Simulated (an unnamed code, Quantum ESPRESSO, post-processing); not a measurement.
# Band offsets of the CuI/MgSe(110) superlattice, 5 + 5 layers, a = 5.914 Å, part 8 of 8

Aim: valence and conduction offsets of the CuI/MgSe(110) superlattice, 5 + 5 layers, a = 5.914 Å from the line-up of mean potentials.

Quantum ESPRESSO 7.5; plane-wave DFT, LDA, GBRV ultrasoft pseudopotentials; cross-check by the unnamed code with PAW datasets.

So far. Step 11 (Ground state of the superlattice): The run needed 25 iterations to bring the estimated error under 1e-07 Ry; the largest force on any atom, held or free, is 1.57 eV/Å. Step 14 (Projections on atomic orbitals): The atomic orbitals miss 1.0 % of the occupied states; for empty states the projections can miss much more.

## (17) Cross-check with the unnamed code of bulk MgSe

Level of this step: plane-wave DFT, LDA, unnamed-code PAW (unnamed code).

input.yaml reads:

```yaml
crystal:
  lattice:
    - [5.914, 0.0, 0.0]
    - [0.0, 4.1818295039, 0.0]
    - [0.0, 0.0, 4.1818295039]
  atoms:
    - { symbol: Mg, position: [0.0, 0.0, 0.0] }
    - { symbol: Se, position: [0.25, 0.5, 0.0] }
    - { symbol: Mg, position: [0.5, 0.5, 0.5] }
    - { symbol: Se, position: [0.75, 0.0, 0.5] }
kpoints:
  mp_grid: { grid: [6, 8, 8] }
hamiltonian:
  xc: lda
scf:
  occupations: { method: fermi_dirac, width: 0.02 }
  convergence: { dr2_threshold: 1.0e-08 }
output:
  eigenvalues: true
checkpoint:
  write: az.b.run
  compress: false
  write_wavefunctions: false
```

Run with:

```sh
dft run input.yaml --threads 4 --pin off --max-ram 16384MiB --backend cpu --events-out ev --progress --plain --runs-dir out
```

Numbers of over 12 decimals in the logs are rounded to 6 here.

The program printed:

```text
[...]
Crystal: 4 atoms, lattice volume = 103.422 Å³
Basis set: ecut = 420 eV, 1963 PW (Γ)
Bands: 32, of which v1, the nominal top of the filled ones, is band 26 counted from 1 (25 counted from 0)
Symmetry: 16 space group operations
[...]
k-points: 60 of 384 (time reversal used)
[...]
SCF iter   1: F=—  HF=-14574.675970 eV  |F-HF|=—  |Δ(HF+E_count)|=         —  Δρ=5.42e-3  dr2=1.24e-2  ethr=1.77e-3  ⟨swp⟩=6.5  Hψ=8536  notcnv=0
[...]
SCF iter   7: F=-14574.667025 eV  HF=-14574.667025 eV  |F-HF|=7.46e-10  |Δ(HF+E_count)|=   6.45e-8  Δρ=1.48e-6  dr2=4.51e-9  ethr=1.92e-11  ⟨swp⟩=3.8  Hψ=5109  notcnv=0
SCF 1 converged in 7 iterations: F = -14574.667025 eV  dr2 = 4.51e-9
[...]
SCF converged after 7 iterations
Free energy (F): -14574.667025 eV
[...]
Internal energy: -14574.667025 eV  (E = F + TS)
E sigma→0 (E₀):  -14574.667025 eV
Fermi energy:    5.312785 eV
[...]
--- Band table (eV; the first three rows and the last of 60) ---
  k-point 0: bands = [... 22 lower, 2.9269, 4.0683, 4.0683, 4.0683, 6.5212, 7.3256, 8.8289, 11.1118, ... 1 higher]
  k-point 1: bands = [... 22 lower, 2.9885, 3.5069, 3.9541, 4.0569, 7.1058, 7.6474, 9.2488, 10.9215, ... 1 higher]
  k-point 2: bands = [... 22 lower, 2.5821, 3.1611, 3.6184, 4.0059, 8.1017, 8.2175, 10.3595, 10.6601, ... 1 higher]
  k-point 59: bands = [... 22 lower, 2.1181, 2.1181, 2.6159, 2.6159, 9.1454, 9.1454, 11.1591, 11.1591, ... 1 higher]
```

Elapsed: 3 s, on 4 threads of Arm Neoverse V2, shared host; peak memory 0.42 GiB.

This step gave:

* free energy: -14574.6670 eV
* Fermi energy: 5.313 eV
* gap by band count: 2.453 eV

## (18) Offsets by the unnamed code's align-bands

Level of this step: band offsets by dft align-bands; plane-wave DFT, LDA, unnamed-code PAW (unnamed code).

align.yaml reads:

```yaml
offset:
  left:
    bulk: { run: az.a.run }
    window: [2.090914751969, 6.272744255906]
    period: 4.181829503937
  right:
    bulk: { run: az.b.run }
    window: [12.54548851181, 16.72731801575]
    period: 4.181829503937
  interface: { run: relax.run, axis: 3 }
```

Run with:

```sh
dft align-bands align.yaml -- --threads 4 --pin off
```

The program printed:

```text
valence offset -1.074 eV, conduction offset +0.237 eV (right less left)
  left: levels by lda on the potential of lda; from 2.09 to 6.27 Å its average varies by 0.0036 eV and climbs by -0.0000; the bulk's density to 0.00 %
  right: levels by lda on the potential of lda; from 12.55 to 16.73 Å its average varies by 0.0112 eV and climbs by +0.0000; the bulk's density to 0.00 %
  line-up +0.8036 eV
```

The job ended after 29 s (4 threads).

Read from the output:

| Quantity | Value |
| --- | --- |
| valence offset | -1.074 eV |
| conduction offset | 0.2369 eV |
| step of the mean potential | 0.8036 eV |
| first crystal's valence top on the superlattice's zero | 7.020 eV |
| first crystal's conduction bottom on that zero | 8.162 eV |
| second crystal's valence top on the superlattice's zero | 5.946 eV |
| second crystal's conduction bottom on that zero | 8.399 eV |

The step of the mean potential differs from pw.x's, since each set of potentials has its own local parts; only the offsets compare.

## (19) All levels side by side

All levels:

| level | valence offset (eV) | conduction offset (eV) | CPU time (s) |
| --- | --- | --- | --- |
| QE LDA GBRV ultrasoft | -1.079 | 0.2421 | - |
| unnamed-code LDA PAW | -1.074 | 0.2369 | 368.3 |

The times are CPU seconds on a shared host, for the superlattice and both crystals; the unnamed code's time holds its run of the superlattice.

## (20) SCF with pw.x of bulk MgSe, with ecutwfc = 50, ecutrho = 250 and conv_thr = 0.0001

How much does a setting matter? One run is repeated with a change.

Level of this step: plane-wave DFT, LDA, GBRV ultrasoft pseudopotentials (Quantum ESPRESSO 7.5).

b.w0.in reads:

```
&control
  prefix = 'b.w0'
  outdir = './out'
  pseudo_dir = './pseudo'
  calculation = 'scf'
  tprnfor = .true.
/
&system
  ibrav = 0
  nat = 4
  ntyp = 2
  ecutwfc = 50
  ecutrho = 250
  occupations = 'smearing'
  smearing = 'fd'
  degauss = 0.002
/
&electrons
  conv_thr = 0.0001
  mixing_beta = 0.5
  electron_maxstep = 120
/
ATOMIC_SPECIES
  Mg  24.3050  mg_lda_v1.4.uspp.F.UPF
  Se  78.9710  se_lda_v1.uspp.F.UPF
CELL_PARAMETERS angstrom
  5.91400000000000 0.00000000000000 0.00000000000000
  0.00000000000000 4.18182950393724 0.00000000000000
  0.00000000000000 0.00000000000000 4.18182950393724
ATOMIC_POSITIONS crystal
  Mg  0.000000000000 0.000000000000 0.000000000000
  Se  0.250000000000 0.500000000000 0.000000000000
  Mg  0.500000000000 0.500000000000 0.500000000000
  Se  0.750000000000 0.000000000000 0.500000000000
K_POINTS automatic
  6 8 8 0 0 0
```

Run with:

```sh
OMP_NUM_THREADS=1 mpirun -n 4 pw.x -nk 4 -in b.w0.in > b.w0.out
```

The program printed:

```text
[banner, memory and clock lines left out]
Program PWSCF v.7.5 starts
[citation notice left out]

[...]
Message from routine setup:
[...]
bravais-lattice index     =            0
     lattice parameter (alat)  =      11.1758  a.u.
     unit-cell volume          =     697.9279 (a.u.)^3
     number of atoms/cell      =            4
     number of atomic types    =            2
     number of electrons       =        32.00
     number of Kohn-Sham states=           20
     kinetic-energy cutoff     =      50.0000  Ry
     charge density cutoff     =     250.0000  Ry
     scf convergence threshold =      1.0E-04
     mixing beta               =       0.5000
     number of iterations used =            8  plain     mixing
     Exchange-correlation= SLA  PZ   NOGX NOGC
                           (   1   1   0   0   0   0   0)

[...]
PseudoPot. # 1 for Mg read from file:
     ./pseudo/mg_lda_v1.4.uspp.F.UPF
     Pseudo is Ultrasoft, Zval = 10.0
     Generated by new atomic code, or converted to UPF format
     Using radial grid of  821 points,  7 beta functions with:
                l(1) =   0
                l(2) =   0
                l(3) =   0
                l(4) =   1
                l(5) =   1
                l(6) =   2
                l(7) =   2
     Q(r) pseudized with  8 coefficients,  rinner =    1.200   1.200   1.200
                                                       1.200   1.200

     PseudoPot. # 2 for Se read from file:
     ./pseudo/se_lda_v1.uspp.F.UPF
     Pseudo is Ultrasoft + core correction, Zval =  6.0
     Generated by new atomic code, or converted to UPF format
     Using radial grid of  877 points,  6 beta functions with:
                l(1) =   0
                l(2) =   0
                l(3) =   1
                l(4) =   1
                l(5) =   2
                l(6) =   2
     Q(r) pseudized with  8 coefficients,  rinner =    1.300   1.300   1.300
                                                       1.300   1.300

     atomic species   valence    mass     pseudopotential
     Mg               10.00    24.30500     Mg( 1.00)
     Se                6.00    78.97100     Se( 1.00)

      8 Sym. Ops. (no inversion) found

[...]
number of k points=    60  Fermi-Dirac smearing, width (Ry)=  0.0020
[...]
Dense  grid:    46581 G-vectors     FFT dimensions: (  60,  40,  40)

     Smooth grid:    33295 G-vectors     FFT dimensions: (  54,  36,  36)

     Initial potential from superposition of free atoms

     starting charge      31.3995, renormalised to      32.0000
     Starting wfcs are   18 randomized atomic wfcs +    2 random wfcs

     Self-consistent Calculation

     iteration #  1     ecut=    50.00 Ry     beta= 0.50
     Davidson diagonalization with overlap
     ethr =  1.00E-02,  avg # of iterations =  6.1

     Threshold (ethr) on eigenvalues was too large:
     Diagonalizing with lowered threshold

     Davidson diagonalization with overlap
     ethr =  9.67E-04,  avg # of iterations =  1.0

     total energy              =    -336.81150333 Ry
     estimated scf accuracy    <       0.30647401 Ry

     iteration #  2     ecut=    50.00 Ry     beta= 0.50
[...]
total energy              =    -336.86301047 Ry
     estimated scf accuracy    <       0.01516313 Ry

     iteration #  3     ecut=    50.00 Ry     beta= 0.50
[...]
total energy              =    -336.86321562 Ry
     estimated scf accuracy    <       0.00254442 Ry

     iteration #  4     ecut=    50.00 Ry     beta= 0.50
[...]
total energy              =    -336.86332268 Ry
     estimated scf accuracy    <       0.00011484 Ry

     iteration #  5     ecut=    50.00 Ry     beta= 0.50
[...]
End of self-consistent calculation

          k = 0.0000 0.0000 0.0000 (  4185 PWs)   bands (ev):

   -70.7708 -70.7703 -38.2079 -38.2069 -38.2069 -38.2062 -38.2061 -38.2061
    -8.8724  -8.1019  -0.1810   1.7116   1.7116   2.8560   2.8560   2.8560
     5.3047   6.1030   7.6063   9.8933

          k = 0.0000 0.0000 0.1768 (  4166 PWs)   bands (ev):

   -70.7708 -70.7703 -38.2078 -38.2070 -38.2068 -38.2062 -38.2062 -38.2061
    -8.8212  -8.1013  -0.0926   1.3884   1.7733   2.2928   2.7414   2.8446
     5.8906   6.4253   8.0277   9.7031

[...]
the Fermi energy is     3.8692 ev

!    total energy              =    -336.86334710 Ry
     estimated scf accuracy    <       0.00000217 Ry
     smearing contrib. (-TS)   =       0.00000000 Ry
     internal energy E=F+TS    =    -336.86334710 Ry

     The total energy is F=E-TS. E is the sum of the following terms:
     one-electron contribution =    -233.42402705 Ry
     hartree contribution      =     116.97262789 Ry
     xc contribution           =     -91.60309972 Ry
     ewald contribution        =    -128.80884822 Ry

     convergence has been achieved in   5 iterations

     Forces acting on atoms (cartesian axes, Ry/au):

     atom    1 type  1   force =     0.00000000    0.00000000    0.00000000
     atom    2 type  2   force =    -0.00000377    0.00000000    0.00000000
     atom    3 type  1   force =     0.00000000    0.00000000    0.00000000
     atom    4 type  2   force =     0.00000377    0.00000000    0.00000000

     Total force =     0.000005     Total SCF correction =     0.000066
     SCF correction compared to forces is large: reduce conv_thr to get better values

[...]
```

Hardware: 4 MPI ranks.

The changed values were drawn from a wide range, not chosen for quality; the comparison shows what they did here together.

Beside the run it was changed from:

| quantity | this run | unchanged run | difference |
| --- | --- | --- | --- |
| free energy (eV) | -4583.259 | -4583.252 | -0.0076 |
| SCF iterations | 5 | 7 |  |

The free energy moves by -1.9 meV an atom.

## (21) Ground state of bulk MgSe, with no degauss

Another try, with an input changed as a hurried user might.

b.bad.in reads:

```
&control
  prefix = 'b.bad'
  outdir = './out'
  pseudo_dir = './pseudo'
  calculation = 'scf'
  tprnfor = .true.
/
&system
  ibrav = 0
  nat = 4
  ntyp = 2
  ecutwfc = 40
  ecutrho = 200
  occupations = 'smearing'
  smearing = 'fd'
/
&electrons
  conv_thr = 1e-07
  mixing_beta = 0.5
  electron_maxstep = 75
/
ATOMIC_SPECIES
  Mg  24.3050  mg_lda_v1.4.uspp.F.UPF
  Se  78.9710  se_lda_v1.uspp.F.UPF
CELL_PARAMETERS angstrom
  5.91400000000000 0.00000000000000 0.00000000000000
  0.00000000000000 4.18182950393724 0.00000000000000
  0.00000000000000 0.00000000000000 4.18182950393724
ATOMIC_POSITIONS crystal
  Mg  0.000000000000 0.000000000000 0.000000000000
  Se  0.250000000000 0.500000000000 0.000000000000
  Mg  0.500000000000 0.500000000000 0.500000000000
  Se  0.750000000000 0.000000000000 0.500000000000
K_POINTS automatic
  6 8 8 0 0 0
```

Run with:

```sh
OMP_NUM_THREADS=1 mpirun -n 4 pw.x -nk 4 -in b.bad.in > b.bad.out
```

The program printed:

```text
[banner, memory and clock lines left out]
Program PWSCF v.7.5 starts

          URL

 %%%%%%%%%%%%%%%%%%%%%%%%%%%%%%%%%%%%%%%%%%%%%%%%%%%%%%%%%%%%%%%%%%%%%%%%%%%%%%
     Error in routine  set_occupations (1):
      smearing requires a value for gaussian broadening (degauss)
 %%%%%%%%%%%%%%%%%%%%%%%%%%%%%%%%%%%%%%%%%%%%%%%%%%%%%%%%%%%%%%%%%%%%%%%%%%%%%%

     stopping ...
[the rest left out]
```

The input was rejected at the start.

The program's message: “Error in routine  set_occupations (1): smearing requires a value for gaussian broadening (degauss)”

The change that led to it: system.degauss left out.

The message: “set_occupations (1): smearing requires a value for gaussian broadening (degauss)”. Smearing needs a width: set degauss, in Ry.

## (22) What came out

```
valence top of MgSe less that of CuI       : -1.08 eV
conduction bottom of MgSe less that of CuI : 0.24 eV
gap of bulk CuI along the path             : 1.13 eV
gap of bulk MgSe along the path            : 2.45 eV
the valence offset by unnamed              : -1.07 eV
```

The valence top of MgSe lies 1.08 eV below that of CuI, and its conduction bottom 0.24 eV above (LDA, GBRV ultrasoft). At this level the alignment is straddling (type I): one gap lies inside the other. The conduction bottom lies at Γ in CuI and at Γ in MgSe. The atoms are held on ideal sites, so the interface is not relaxed. The thickness of the layers was not varied. Quantum ESPRESSO and the unnamed code give -1.08 and -1.07 eV for the valence offset, which agree. Both crystals are held cubic at a = 5.914 Å, a typed value between or near their lattice constants, which no run here tested; a real film grown on one of them would be clamped in the plane and relax along the normal. Semilocal gaps are too small and can put the valleys in the wrong order, which spoils the conduction offset more than the valence offset. Spin-orbit coupling is left out; depending on the atoms that carry the levels of interest, it can split and shift them by tens to hundreds of meV.

[Logs are printed without paths, hosts, clocks, repeated set-up lines and the standing remarks that a program may print on its own settings, such as how far it seeks lower states.]

[Hosts, paths, dates, database ids (printed as entryN), source tags and the programs' standing remarks are cut or masked in the printed files.]

[Maps of the electrostatic potential energy from the unnamed code leave out the sawtooth potential of an applied field or a dipole correction, so their vacuum need not be flat; planar profiles and work functions include it.]
